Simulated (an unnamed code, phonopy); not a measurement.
## YC (hypothetical): zero-point energy against volume, fitted and tested on a withheld row

System: YC (hypothetical), 1 Y and 1 C in the cell, space group Fm-3m. From the study “YC (hypothetical, Fm-3m): a volume series of phonon spectra”.

Method: DFT PBEsol, scalar-relativistic, plane waves, PAW (unnamed code). Settings shared by all rows: cutoff 420 eV.

Computed values, one withheld:

| volume (Å³/atom) | zero-point energy (meV/atom) |
| --- | --- |
| 15.456 | 48.032 |
| 15.695 | ? |
| 15.934 | 46.232 |
| 16.173 | 45.309 |
| 16.412 | 44.378 |
| 16.731 | 43.125 |

Q: Fit the rows given and predict the zero-point energy at volume = 15.695 Å³/atom.

**Law.** The zero-point energy is half the sum of ħω, so with a mean Grüneisen parameter its logarithm is a straight line in u = ln(V/16.173). In symbols, ln E_zp = c0 + c1 u, with zero-point energy in meV/atom.

**Fit.** Least squares on 5 rows: the means are -0.0023288 for u and 3.81518 for ln E_zp; the sums about the means are Sxx = 0.00361657 and Sxy = -0.00491017. So c1 = Sxy/Sxx = -1.35769 and c0 = 3.81518 − c1 × (-0.0023288) = 3.81202.

| volume (Å³/atom) | u | ln E_zp | computed | fit | computed − fit |
| --- | --- | --- | --- | --- | --- |
| 15.456 | -0.045346 | 3.8719 | 48.032 | 48.1146 | -0.0826 |
| 15.934 | -0.014888 | 3.8337 | 46.232 | 46.1655 | 0.0665 |
| 16.173 | 0 | 3.8135 | 45.309 | 45.2417 | 0.0673 |
| 16.412 | 0.01467 | 3.7927 | 44.378 | 44.3496 | 0.0284 |
| 16.731 | 0.03392 | 3.7641 | 43.125 | 43.2055 | -0.0805 |

The slope gives a mean γ = −c1 = 1.36, weighted by frequency.

**Prediction.** At volume = 15.695 Å³/atom, u = -0.030001, the fit gives ln E_zp = 3.8528, so the law predicts 47.1226 meV/atom. The computed value is 47.140 meV/atom, 0.0174 above the prediction (under 0.1 % of it). The row lies between fitted rows, so this is an interpolation.

Wall times in the study that this comes from, which may hold more runs than are used here (unnamed code, PBEsol, YC, 2 atoms, cutoff 420 eV), all on 4 threads of Arm Neoverse V2, shared host:

| run | k-mesh | q-mesh | runs | wall time |
| --- | --- | --- | --- | --- |
| SCF | 6×6×6 | – | 1 | 0.3 s |
| cell relaxation | 14×14×14 | – | 1 | 3 s |
| cell relaxation | 16×16×16 | – | 1 | 1.6 s |
| DFPT phonons | 16×16×16 | 4×4×4 | 6 | 3.6 to 4.7 min each |
| SCF | 16×16×16 | – | 5 | 0.73 to 0.94 s each |

[Hosts, paths, dates, database ids (printed as entryN), source tags and the programs' standing remarks are cut or masked in the printed files.]

[A step with changed settings may run another functional than the one named; its input shows which.]
